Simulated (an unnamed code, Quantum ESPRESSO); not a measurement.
## ZrS2 [001], 1T: uniaxial strain and lateral response

The c axis is held at a set length while the cell relaxes sideways. How do the lateral strain and the stress follow? The strained cell has c along the load; unstrained it is a = 3.6335 Å, b = 3.6335 Å, c = 5.7181 Å, α = 90.00°, β = 90.00°, γ = 120.00°, with 3 atoms.

Calculated with Quantum ESPRESSO 7.5, PBE-D3(BJ), GBRV 1.5 ultrasoft potentials, cutoff 680 eV, Fermi–Dirac smearing 0.02 eV, k-mesh 9×9×5, no spin polarisation, no spin-orbit coupling.

Relaxed positions at 0 %:

```
atom       x       y       z
  Zr  0.0000  0.0000  0.0000
   S  0.6667  0.3333  0.7446
   S  0.3333  0.6667  0.2554
```

| ε_c (%) | a (Å) | c (Å) | ε_a (%) | σ (GPa, tension positive) |
| --- | --- | --- | --- | --- |
| −3 | 3.6420 | 5.5465 | 0.235 | −1.66 |
| −2 | 3.6388 | 5.6037 | 0.146 | −1.03 |
| −1 | 3.6362 | 5.6609 | 0.073 | −0.46 |
| 0 | 3.6335 | 5.7181 | 0.000 | 0.01 |
| 1 | 3.6322 | 5.7753 | −0.036 | 0.41 |
| 3 | 3.6299 | 5.8896 | −0.099 | 1.05 |

**Question.** Fit both responses and give the free strain and the stress at +2 %, a row left out above.

Least squares with y = y0 + y1 ε + y2 ε² (ε in %) gives ε_a = 0.008 + (−0.0556) ε + (0.0068) ε² and σ = 0.01 + (0.450) ε + (−0.035) ε² GPa. The linear terms put the ratio of free to applied strain at −0.056 and the Young modulus at 45 GPa.

At +2 % the free strain comes out as −0.077 %. The run itself gives −0.073 %, so the estimate misses by 0.004 %; the fitted rows themselves lie up to 0.008 % off the law.

The stress comes out as 0.77 GPa. The run itself gives 0.74 GPa, so the estimate misses by 0.03 GPa, more than the largest misfit of the fitted rows (0.02 GPa).

The negative ε² term means that the crystal stiffens in compression and softens in tension.

The same fit over all rows at other levels or in other programs gives the strain ratio = −0.057 with PBE-D3(BJ) (unnamed code).

Wall times in the study that this comes from, which may hold more runs than are used here (PBE-D3(BJ), ZrS2, 3 atoms, k-mesh 9×9×5), on shared hosts:

| program | run | cutoff | hardware | runs | wall time |
| --- | --- | --- | --- | --- | --- |
| unnamed code | cell relaxation | 600 eV | 4 threads of Arm Neoverse V1 | 1 | 8.4 s |
| unnamed code | cell relaxation and bands | 600 eV | 4 threads of Arm Neoverse V1 | 7 | 9.2 to 21 s each |

[Logs are printed without paths, hosts, clocks, repeated set-up lines and the standing remarks that a program may print on its own settings, such as how far it seeks lower states.]
